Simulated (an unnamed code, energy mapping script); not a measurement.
**MnH2O2 monolayer: energy mapping under PBE+U (4 eV)**

How strongly do the moments of MnH2O2 monolayer couple under PBE+U (4 eV)? The plan is to run several orders and fit a Heisenberg model.

Method: PBE with U = 4 eV on Mn d, ortho-atomic projectors; plane waves, U on orthogonalised atomic orbitals unless named otherwise, collinear spin, no spin–orbit coupling, in the unnamed code.

### Step 1. The starting structure

The cell holds 5 atoms: 1 Mn, 2 O and 2 H. Its edges and angles: a = 3.250 Å, b = 3.250 Å, c = 18.996 Å, α = 90.0°, β = 90.0°, γ = 120.0°. It derives from MnH2O2. one layer cut from the bulk crystal, unrelaxed, 15 A of vacuum. Vacuum lies along c.

As a file:

```cif
data_structure
_symmetry_space_group_name_H-M 'P 1'
_symmetry_Int_Tables_number 1
_cell_length_a 3.2500
_cell_length_b 3.2500
_cell_length_c 18.9962
_cell_angle_alpha 90.000
_cell_angle_beta 90.000
_cell_angle_gamma 120.000
_cell_volume 173.77
loop_
_atom_site_label
_atom_site_type_symbol
_atom_site_fract_x
_atom_site_fract_y
_atom_site_fract_z
_atom_site_occupancy
Mn1 Mn 0.00000 0.00000 0.50000 1
O2 O 0.66667 0.33333 0.55330 1
O3 O 0.33333 0.66667 0.44670 1
H4 H 0.33333 0.66667 0.39482 1
H5 H 0.66667 0.33333 0.60518 1
```

A Hubbard U penalises fractional filling of the shell. It raises the cost of virtual hops to the neighbours, so couplings that rest on such hops usually weaken.

### Step 2. A first run with parallel moments

One run in the crystal's own cell, under PBE with U = 3.6 eV on Mn d, ortho-atomic projectors, shows which elements keep a moment. Transition or f elements with 0.3 μB or more enter the spin model; moments induced on other atoms do not.

The input, input.yaml:

```yaml
crystal:
  lattice:
    - [3.250000253, 0.0, 0.0]
    - [-1.625000126, 2.814582781, 0.0]
    - [0.0, 0.0, 18.99616]
  atoms:
    - { symbol: Mn, position: [0.0, 0.0, 0.5], spin: 4.5 }
    - { symbol: O, position: [0.666666667, 0.333333333, 0.553299] }
    - { symbol: O, position: [0.333333333, 0.666666667, 0.446701] }
    - { symbol: H, position: [0.333333333, 0.666666667, 0.394817] }
    - { symbol: H, position: [0.666666667, 0.333333333, 0.605183] }
magnetization:
  spin_polarized: true
kpoints:
  mp_grid: { grid: [9, 9, 1] }
hamiltonian:
  xc: pbe
  hubbard:
    sites: [{ species: Mn, l: d, u_eff: 3.6 }]
    projectors: ortho-atomic
scf:
  occupations: { method: fermi_dirac, width: 0.05 }
output:
  eigenvalues: true
```

Command:

```sh
$ dft run input.yaml --threads 4 --pin off --max-ram 8192MiB --backend cpu --events-out ev --progress --plain --runs-dir out
```

Numbers of over 12 decimals in the logs are rounded to 6 here.

The program printed:

```text
Engine: dft, aarch64-unknown-linux-gnu
Pseudopotentials: kind: paw
Pseudopotential: Mn, paw, valence charge 15, recommended cutoff 420 eV (normal), Mn.paw
Pseudopotential: O, paw, valence charge 6, recommended cutoff 420 eV (normal), O.paw
Pseudopotential: H, paw, valence charge 1, recommended cutoff 420 eV (normal), H.paw
Functional definition: PBE
  parameter kappa = 0.804
  parameter beta = 0.066725
  exchange = pbe_x(kappa = kappa, mu = beta*pi^2/3)
  correlation = pbe_c(beta = beta)
Crystal: 5 atoms, lattice volume = 173.765 Å³
Basis set: ecut = 420 eV, 3471 PW (Γ)
Bands: 22, of which v1, the nominal top of the filled ones, is band 15 counted from 1 (14 counted from 0)
Symmetry: 12 space group operations
Space group: P-3m1 (ITA 164), of the structure as read, at distance tolerance 5.6e-5 Å
Magnetic group: BNS 164.85 (UNI 1315), of the structure as read, at distance tolerance 5.6e-5 Å
k-points: 12 of 81
Non-local potential: Mn, projectors of the file, l = 0: 3, l = 1: 2, l = 2: 3, l = 3: 1
Non-local potential: O, projectors of the file, l = 0: 2, l = 1: 2, l = 2: 1
Non-local potential: H, projectors of the file, l = 0: 2, l = 1: 1
PAW form: soft (Blöchl's): semilocal exchange-correlation on the pseudo side does not see the compensation charge
PAW one-centre angular grid: Mn, 590 points (default); XC on 64 Gauss nodes
PAW one-centre angular grid: O, 110 points (default); XC on 64 Gauss nodes
PAW one-centre angular grid: H, 110 points (default); XC on 64 Gauss nodes
Initial density: superposition of atomic densities (neutral atoms: chi_scale 0, normalization atom)
Starting moments: Σ|m| = 4.5 μB on 1 of 5 sites
Initial wavefunctions: pseudopotential atomic-orbital guess
Functional: x = pbe(κ = 0.804, μ = 0.219515), c = pbe(β = 0.066725)
SCF iter   1: F=—  HF=-5068.405014 eV  |F-HF|=—  |Δ(HF+E_count)|=         —  Δρ=4.58e-2 (↑4.58e-2 ↓3.94e-2)  dr2=1.22e1  dr2_m=4.10e-1  M=5.000 μB ∫|m|=5.000 μB  β_m=1.00  ethr=3.10e-3  ⟨swp⟩=7.2  Hψ=2805  notcnv=0
preconditioner: auto → none  [insulator: Δε(μ)=3.655 eV  Ē_g=15.158 eV  σ=0.050 eV  W_gap=1.00  n_scr=12 (ndim 8)  ℏωp=12.9 eV  f_vac=0.673  D(μ)=0.00/eV (n_scr^D=0)  ε∞_Penn≈1.7]
SCF iter   2: F=—  HF=-5065.006046 eV  |F-HF|=—  |Δ(HF+E_count)|=    3.40e0  Δρ=1.40e-2 (↑1.35e-2 ↓1.40e-2)  dr2=8.19e-1  dr2_m=3.90e-3  M=5.000 μB ∫|m|=5.000 μB  β_m=0.30  ethr=3.10e-3  ⟨swp⟩=3.0  Hψ=1182  notcnv=0  defer=58
SCF iter   3: F=—  HF=-5065.031948 eV  |F-HF|=—  |Δ(HF+E_count)|=   2.59e-2  Δρ=9.88e-3 (↑9.07e-3 ↓9.88e-3)  dr2=2.37e-1  dr2_m=6.17e-3  M=5.000 μB ∫|m|=5.000 μB  β_m=0.30  ethr=2.83e-3  ⟨swp⟩=3.4  Hψ=929  notcnv=0  defer=48
[...]
SCF iter   8: F=—  HF=-5065.163184 eV  |F-HF|=—  |Δ(HF+E_count)|=   1.14e-2  Δρ=2.76e-4 (↑2.76e-4 ↓2.32e-4)  dr2=4.32e-4  dr2_m=4.49e-6  M=5.000 μB ∫|m|=5.000 μB  β_m=0.49  ethr=2.31e-7  ⟨swp⟩=3.0  Hψ=1052  notcnv=0  defer=42
SCF iter   9: F=—  HF=-5065.163071 eV  |F-HF|=—  |Δ(HF+E_count)|=   1.13e-4  Δρ=6.01e-5 (↑4.67e-5 ↓6.01e-5)  dr2=1.12e-6  dr2_m=4.24e-6  M=5.000 μB ∫|m|=5.000 μB  β_m=0.71  ethr=2.31e-7  ⟨swp⟩=2.8  Hψ=787  notcnv=0  defer=42
SCF iter  10: F=—  HF=-5065.163074 eV  |F-HF|=—  |Δ(HF+E_count)|=   3.04e-6  Δρ=2.48e-5 (↑2.48e-5 ↓2.00e-5)  dr2=5.92e-8  dr2_m=7.79e-7  M=5.000 μB ∫|m|=5.000 μB  β_m=0.85  ethr=3.45e-10  ⟨swp⟩=9.5  Hψ=3219  notcnv=0
SCF iter  11: F=—  HF=-5065.163074 eV  |F-HF|=—  |Δ(HF+E_count)|=   7.95e-7  Δρ=1.61e-5 (↑1.61e-5 ↓6.50e-6)  dr2=5.74e-7  dr2_m=5.31e-8  M=5.000 μB ∫|m|=5.000 μB  β_m=0.64  ethr=2.04e-10  ⟨swp⟩=4.8  Hψ=1951  notcnv=0
SCF iter  12: F=-5065.163074 eV  HF=-5065.163074 eV  |F-HF|=5.29e-9  |Δ(HF+E_count)|=   2.20e-7  Δρ=1.88e-6 (↑1.88e-6 ↓9.86e-7)  dr2=7.66e-9  dr2_m=2.44e-9  M=5.000 μB ∫|m|=5.000 μB  ethr=2.04e-10  ⟨swp⟩=1.7  Hψ=1652  notcnv=0
SCF 1 converged in 12 iterations: F = -5065.163074 eV  dr2 = 7.66e-9
[...]
SCF converged after 12 iterations
Magnetization: 5.0000 μB (17.0000 up, 12.0000 down)
Absolute magnetization: 5.0002 μB (∫|ρ↑−ρ↓|, with the PAW one-centre terms)
Spin contamination: 0.0056 ħ² per cell (⟨S²⟩ above its minimum at these occupations)
Per-site moments (μB) at R_I (Å): [(4.190143, 0.879500), (0.032173, 0.406559), (0.032173, 0.406559), (0.00490234, 0.406559), (0.00490234, 0.406559)]
Free energy (F): -5065.163074 eV
Harris-Foulkes:  -5065.163074 eV  (|F-HF|=5.29e-9)
Internal energy: -5065.163036 eV  (E = F + TS)
E sigma→0 (E₀):  -5065.163055 eV
Entropy (-TS):   -0.000039 eV (-0.008 meV/atom)
Fermi energy:    0.515367 eV
--- Per-component energies (eV) ---
  E_band       = -589.963866
  E_kinetic    = 678.451376
  E_local      = -21267.535052  (includes V_loc(G=0)·N_el)
  E_nonlocal   = 355.900019
  E_hartree    = 10194.222070
  E_xc         = -275.730288
  E_vxc        = -352.238211  (∫ρ·V_xc dr)
  E_hubbard    = 0.519427  (on-site DFT+U / exact-exchange correction)
  E_vhub       = -8.424759  (the Hubbard potential's part of the band-sum identity)
  E_paw        = -1626.475475  (= ΣΔE_a)
  E_vpaw       = -384.573842  (= ΣTr[D̂ρ^β])
  E_aug_tail   = 0.002460  (compensation charges beyond the density's cutoff)
  E_ewald      = 6875.482427
  E_smearing   = -0.000039  (= −TS)
  E_closure    = 0.000000  (closes the sum)
  Σ components = -5065.163074   (vs F -5065.163074, Δ=0.00e0)
--- Band table (eV; the first three rows and the last of 24) ---
  k-point 0 ↑: bands = [... 11 lower, -3.2991, -2.9608, -2.7258, -2.7258, 0.1681, 0.1681, 0.7918, 1.3223, ... 3 higher]
  k-point 1 ↑: bands = [... 11 lower, -3.5755, -3.0743, -2.5807, -2.5008, -0.1897, 0.1025, 1.1235, 1.5936, ... 3 higher]
  k-point 2 ↑: bands = [... 11 lower, -3.9144, -3.1723, -2.4941, -2.3339, -0.8153, -0.0087, 1.9223, 2.2518, ... 3 higher]
  k-point 11 ↓: bands = [... 11 lower, -3.4856, 4.4736, 4.6534, 4.6534, 5.4591, 5.4591, 6.4064, 6.4064, ... 3 higher]
Occupation matrices written to <dir>
```

The job ended after 2.4 s (4 threads of Arm Neoverse V1, shared host; peak memory 0.49 GiB; 8.1 s of CPU time).

Spin moment in the sphere by atom:

| atom | spin moment in the sphere (μB) |
| --- | --- |
| Mn1 | 4.19 |
| O2 | 0.03 |
| O3 | 0.03 |
| H4 | 0.00 |
| H5 | 0.00 |

The run ends ferromagnetic; Mn carries the moments.

### Step 3. Seed run in the crystal's own cell

A corrected shell can settle in several orbital fillings. One parallel run, with an occupation width a fifth wider than the orders use, therefore is to supply the occupation matrices. All orders start from them.

Changes to input.yaml since step 2:

```diff
@@ -18,6 +18,6 @@
   hubbard:
-    sites: [{ species: Mn, l: d, u_eff: 3.6 }]
+    sites: [{ species: Mn, l: d, u_eff: 4.0 }]
     projectors: ortho-atomic
 scf:
-  occupations: { method: fermi_dirac, width: 0.05 }
+  occupations: { method: fermi_dirac, width: 0.06 }
 output:
```

The program printed:

```text
[...]
Crystal: 5 atoms, lattice volume = 173.765 Å³
Basis set: ecut = 420 eV, 3471 PW (Γ)
Bands: 22, of which v1, the nominal top of the filled ones, is band 15 counted from 1 (14 counted from 0)
Symmetry: 12 space group operations
[...]
k-points: 12 of 81
[...]
Starting moments: Σ|m| = 4.5 μB on 1 of 5 sites
[...]
SCF iter   1: F=—  HF=-5068.359217 eV  |F-HF|=—  |Δ(HF+E_count)|=         —  Δρ=4.58e-2 (↑4.58e-2 ↓3.97e-2)  dr2=1.23e1  dr2_m=4.14e-1  M=5.000 μB ∫|m|=5.000 μB  β_m=1.00  ethr=3.10e-3  ⟨swp⟩=7.0  Hψ=2796  notcnv=0
[...]
SCF iter  12: F=-5065.106182 eV  HF=-5065.106182 eV  |F-HF|=4.77e-9  |Δ(HF+E_count)|=   2.12e-7  Δρ=1.82e-6 (↑1.82e-6 ↓9.66e-7)  dr2=7.10e-9  dr2_m=2.33e-9  M=5.000 μB ∫|m|=5.000 μB  ethr=1.96e-10  ⟨swp⟩=1.8  Hψ=1690  notcnv=0
SCF 1 converged in 12 iterations: F = -5065.106182 eV  dr2 = 7.10e-9
[...]
SCF converged after 12 iterations
Magnetization: 5.0000 μB (17.0000 up, 12.0000 down)
Absolute magnetization: 5.0002 μB (∫|ρ↑−ρ↓|, with the PAW one-centre terms)
[...]
Per-site moments (μB) at R_I (Å): [(4.197548, 0.879500), (0.030705, 0.406559), (0.030705, 0.406559), (0.00478436, 0.406559), (0.00478436, 0.406559)]
Free energy (F): -5065.106182 eV
[...]
Internal energy: -5065.106116 eV  (E = F + TS)
E sigma→0 (E₀):  -5065.106149 eV
Entropy (-TS):   -0.000067 eV (-0.013 meV/atom)
Fermi energy:    0.489725 eV
[...]
--- Band table (eV; the first three rows and the last of 24) ---
  k-point 0 ↑: bands = [... 11 lower, -3.5110, -3.1442, -2.7083, -2.7083, 0.0851, 0.0851, 0.7996, 1.3318, ... 3 higher]
  k-point 1 ↑: bands = [... 11 lower, -3.7338, -3.2502, -2.6560, -2.5382, -0.2746, 0.0187, 1.1316, 1.6000, ... 3 higher]
  k-point 2 ↑: bands = [... 11 lower, -4.0344, -3.3597, -2.6157, -2.4132, -0.9188, -0.0931, 1.9308, 2.2578, ... 3 higher]
  k-point 11 ↓: bands = [... 11 lower, -3.4752, 4.6492, 4.8051, 4.8051, 5.5924, 5.5924, 6.4459, 6.4459, ... 3 higher]
Occupation matrices written to <dir>
```

Wall time 2.2 s (4 threads); peak memory 0.48 GiB; 7.4 s of CPU time.

Read from the output:

```yaml
final_state: ferromagnetic
electrons_in_the_corrected_shells: 5.251 e
largest_moment: 4.198 μB
```

### Step 4. Parallel start in cell A (10 atoms)

Each cell gets its own parallel run on the same mesh, so that most of the mesh error cancels in the differences.

The input, input.yaml:

```yaml
crystal:
  lattice:
    - [3.250000253, 0.0, 0.0]
    - [-3.250000252, 5.629165562, 0.0]
    - [0.0, 0.0, 18.99616]
  atoms:
    - { symbol: Mn, position: [0.0, 0.0, 0.5], spin: 4.5 }
    - { symbol: Mn, position: [0.0, 0.5, 0.5], spin: 4.5 }
    - { symbol: O, position: [0.666666667, 0.166666666, 0.553299] }
    - { symbol: O, position: [0.666666667, 0.666666667, 0.553299] }
    - { symbol: O, position: [0.333333333, 0.333333334, 0.446701] }
    - { symbol: O, position: [0.333333333, 0.833333333, 0.446701] }
    - { symbol: H, position: [0.333333333, 0.333333334, 0.394817] }
    - { symbol: H, position: [0.333333333, 0.833333333, 0.394817] }
    - { symbol: H, position: [0.666666667, 0.166666666, 0.605183] }
    - { symbol: H, position: [0.666666667, 0.666666667, 0.605183] }
magnetization:
  spin_polarized: true
kpoints:
  mp_grid: { grid: [10, 5, 1] }
hamiltonian:
  xc: pbe
  hubbard:
    sites:
      - { species: Mn, l: d, u_eff: 4.0 }
      - { site: 0, l: d, u_eff: 4.0, starting_ns: [{ spin: up, occupation_matrix: mn1_major }, { spin: down, occupation_matrix: mn1_minor }] }
      - { site: 1, l: d, u_eff: 4.0, starting_ns: [{ spin: up, occupation_matrix: mn1_major }, { spin: down, occupation_matrix: mn1_minor }] }
    projectors: ortho-atomic
    occupation_matrices:
      mn1_major:
        matrix:
          - [0.996, 0.0, 0.0, 0.0, 0.0]
          - [0.0, 0.996, 0.0, 0.0, 0.004]
          - [0.0, 0.0, 0.996, 0.004, 0.0]
          - [0.0, 0.0, 0.004, 0.993, 0.0]
          - [0.0, 0.004, 0.0, 0.0, 0.993]
      mn1_minor:
        matrix:
          - [0.014, 0.0, 0.0, 0.0, 0.0]
          - [0.0, 0.074, 0.0, 0.0, -0.038]
          - [0.0, 0.0, 0.074, -0.038, 0.0]
          - [0.0, 0.0, -0.038, 0.058, 0.0]
          - [0.0, -0.038, 0.0, 0.0, 0.058]
scf:
  occupations: { method: fermi_dirac, width: 0.05 }
output:
  eigenvalues: true
  write_density: true
  write_potential: true
  elf: true
  volumetric_format: npy
```

The program printed:

```text
[...]
Crystal: 10 atoms, lattice volume = 347.531 Å³
Basis set: ecut = 420 eV, 6843 PW (Γ)
Bands: 44, of which v1, the nominal top of the filled ones, is band 29 counted from 1 (28 counted from 0)
Symmetry: 8 space group operations
[...]
k-points: 18 of 50
[...]
Starting moments: Σ|m| = 9 μB on 2 of 10 sites
[...]
SCF iter   1: F=—  HF=-10136.780193 eV  |F-HF|=—  |Δ(HF+E_count)|=         —  Δρ=4.58e-2 (↑4.58e-2 ↓3.95e-2)  dr2=2.45e1  dr2_m=8.22e-1  M=10.000 μB ∫|m|=10.000 μB  β_m=1.00  ethr=3.10e-3  ⟨swp⟩=8.1  Hψ=7426  notcnv=0  defer=8
[...]
spin=Collinear: Resta preconditioning applied to the charge; magnetization (m = ρ↑ − ρ↓) channel mixes plain (no charge-response kernel on spin).
SCF iter   2: F=—  HF=-10130.438795 eV  |F-HF|=—  |Δ(HF+E_count)|=    6.34e0  Δρ=1.51e-2 (↑1.51e-2 ↓1.47e-2)  dr2=3.33e0  dr2_m=5.61e-3  M=10.000 μB ∫|m|=10.000 μB  β_m=0.30  ethr=3.10e-3  ⟨swp⟩=3.6  Hψ=3447  notcnv=0  defer=192
[...]
SCF iter  12: F=-10130.212560 eV  HF=-10130.212560 eV  |F-HF|=2.40e-9  |Δ(HF+E_count)|=   9.66e-8  Δρ=1.34e-6 (↑1.34e-6 ↓9.96e-7)  dr2=3.28e-9  dr2_m=3.34e-9  M=10.000 μB ∫|m|=10.000 μB  ethr=1.72e-10  ⟨swp⟩=1.9  Hψ=4252  notcnv=0
SCF 1 converged in 12 iterations: F = -10130.212560 eV  dr2 = 3.28e-9
[...]
WARN: The output density's exchange-correlation potential varies sharply where the density is thin. Do not read a vacuum level from v_tot or v_xc, or from such a field of the output density. On a cell that repeats whose density bears no net charge and no dipole along the vacuum's axis use v_es (v_loc + v_h of the components); under efield.dipole_correction with no amplitude use v_es + v_field, which holds any externa [...]
SCF converged after 12 iterations
Magnetization: 10.0000 μB (34.0000 up, 24.0000 down)
Absolute magnetization: 10.0004 μB (∫|ρ↑−ρ↓|, with the PAW one-centre terms)
[...]
Per-site moments (μB) at R_I (Å): [(4.197555, 0.879500), (4.197555, 0.879500), (0.030709, 0.406559), (0.030709, 0.406559), (0.030709, 0.406559), (0.030709, 0.406559), (0.00478338, 0.406559), (0.00478338, 0.406559), (0.00478338, 0.406559), (0.00478338, 0.406559)]
Free energy (F): -10130.212560 eV
[...]
Internal energy: -10130.212529 eV  (E = F + TS)
E sigma→0 (E₀):  -10130.212545 eV
Entropy (-TS):   -0.000031 eV (-0.003 meV/atom)
Fermi energy:    0.480636 eV
[...]
--- Specified on-site occupations, and those of the state reported ---
  electrons in the specified blocks: 10.5040 specified, 10.5024 found
  site 0 (l=d) ↓: largest change of an orbital's occupation 0.0007; electrons 0.2780 specified, 0.2778 found; spectral distance 0.0008
[...]
site 1 (l=d) ↑: largest change of an orbital's occupation 0.0005; electrons 4.9740 specified, 4.9734 found; spectral distance 0.0008
[...]
--- Band table (eV; the first three rows and the last of 36) ---
  k-point 0 ↑: bands = [... 25 lower, -3.1442, -3.1038, -2.7603, -2.7082, -2.7082, -1.4109, -0.0719, 0.0851, ... 11 higher]
  k-point 1 ↑: bands = [... 25 lower, -3.2384, -2.8426, -2.7066, -2.6622, -2.5614, -1.4073, -0.2150, -0.0934, ... 11 higher]
  k-point 2 ↑: bands = [... 25 lower, -3.3373, -2.6263, -2.6200, -2.5157, -2.4154, -1.2534, -0.7956, -0.1198, ... 11 higher]
  k-point 17 ↓: bands = [... 25 lower, 4.2036, 4.3335, 4.3335, 4.5728, 4.5728, 4.9536, 4.9536, 5.3289, ... 11 higher]
Occupation matrices written to <dir>
```

It took 14 s on 4 threads; peak memory 1.2 GiB.

Spin moment in the sphere by atom:

| atom | spin moment in the sphere (μB) |
| --- | --- |
| Mn1 | 4.20 |
| Mn2 | 4.20 |
| O3 | 0.03 |
| O4 | 0.03 |
| O5 | 0.03 |
| O6 | 0.03 |
| H7 | 0.00 |
| H8 | 0.00 |
| H9 | 0.00 |
| H10 | 0.00 |

The run ends ferromagnetic.

Spin density in the cb plane at fractional x = 0.333, with atoms of O and H within 0.2 Å of it.

Values in units of 1e-2 e/Å³, 8 rows by 16 columns, each cell a mean:
```
0.0 0.0 0.0 0.0 0.0 0.2 0.8 2.7 2.0 0.2 0.1 0.0 0.0 0.0 0.0 0.0
0.0 0.0 0.0 0.0 0.0 0.2 1.4 4.4 0.7 0.2 0.1 0.0 0.0 0.0 0.0 0.0
0.0 0.0 0.0 0.0 0.0 0.1 0.4 4.1 5.5 0.4 0.1 0.0 0.0 0.0 0.0 0.0
0.0 0.0 0.0 0.0 0.0 0.1 0.4 7.6 8.9 0.5 0.1 0.0 0.0 0.0 0.0 0.0
0.0 0.0 0.0 0.0 0.0 0.2 0.9 2.8 2.0 0.2 0.1 0.0 0.0 0.0 0.0 0.0
0.0 0.0 0.0 0.0 0.0 0.2 1.4 4.3 0.7 0.2 0.1 0.0 0.0 0.0 0.0 0.0
0.0 0.0 0.0 0.0 0.0 0.1 0.4 4.1 5.5 0.4 0.1 0.0 0.0 0.0 0.0 0.0
0.0 0.0 0.0 0.0 0.0 0.1 0.4 7.7 9.0 0.5 0.1 0.0 0.0 0.0 0.0 0.0
```
Columns run along c (19.0 Å), rows up along b (6.5 Å). Atoms in or near the plane, at fractional coordinates: O at (0.45, 0.33), O at (0.45, 0.83), H at (0.39, 0.33), H at (0.39, 0.83).

ELF in the cb plane at fractional x = 0.333, with atoms of O and H within 0.2 Å of it. It is the smooth field of the valence electrons, not physical close to the nuclei.

Values, 8 rows by 16 columns, each cell a mean:
```
0.00 0.00 0.00 0.00 0.00 0.25 0.67 0.64 0.10 0.08 0.01 0.00 0.00 0.00 0.00 0.00
0.00 0.00 0.00 0.00 0.01 0.39 0.84 0.65 0.09 0.03 0.01 0.00 0.00 0.00 0.00 0.00
0.00 0.00 0.00 0.00 0.00 0.06 0.28 0.33 0.19 0.25 0.05 0.00 0.00 0.00 0.00 0.00
0.00 0.00 0.00 0.00 0.00 0.01 0.09 0.15 0.24 0.35 0.08 0.00 0.00 0.00 0.00 0.00
0.00 0.00 0.00 0.00 0.00 0.25 0.66 0.63 0.11 0.08 0.01 0.00 0.00 0.00 0.00 0.00
0.00 0.00 0.00 0.00 0.01 0.39 0.84 0.65 0.09 0.03 0.01 0.00 0.00 0.00 0.00 0.00
0.00 0.00 0.00 0.00 0.00 0.06 0.28 0.33 0.19 0.25 0.05 0.00 0.00 0.00 0.00 0.00
0.00 0.00 0.00 0.00 0.00 0.01 0.09 0.15 0.25 0.35 0.08 0.00 0.00 0.00 0.00 0.00
```
Columns run along c (19.0 Å), rows up along b (6.5 Å). Atoms in or near the plane, at fractional coordinates: O at (0.45, 0.33), O at (0.45, 0.83), H at (0.39, 0.33), H at (0.39, 0.83).

(Continued in part 2 of 3.)

[Logs and program files are shortened in this print: banners, set-up blocks, solver, clock and traceback lines can be left out without a mark of their own.]

[Logs are printed without paths, hosts, clocks, repeated set-up lines and the standing remarks that a program may print on its own settings, such as how far it seeks lower states.]

[Hosts, paths, dates, database ids (printed as entryN), source tags and the programs' standing remarks are cut or masked in the printed files.]

[Where a cell is said to come from a database of computed structures, the database is the Materials Project.]
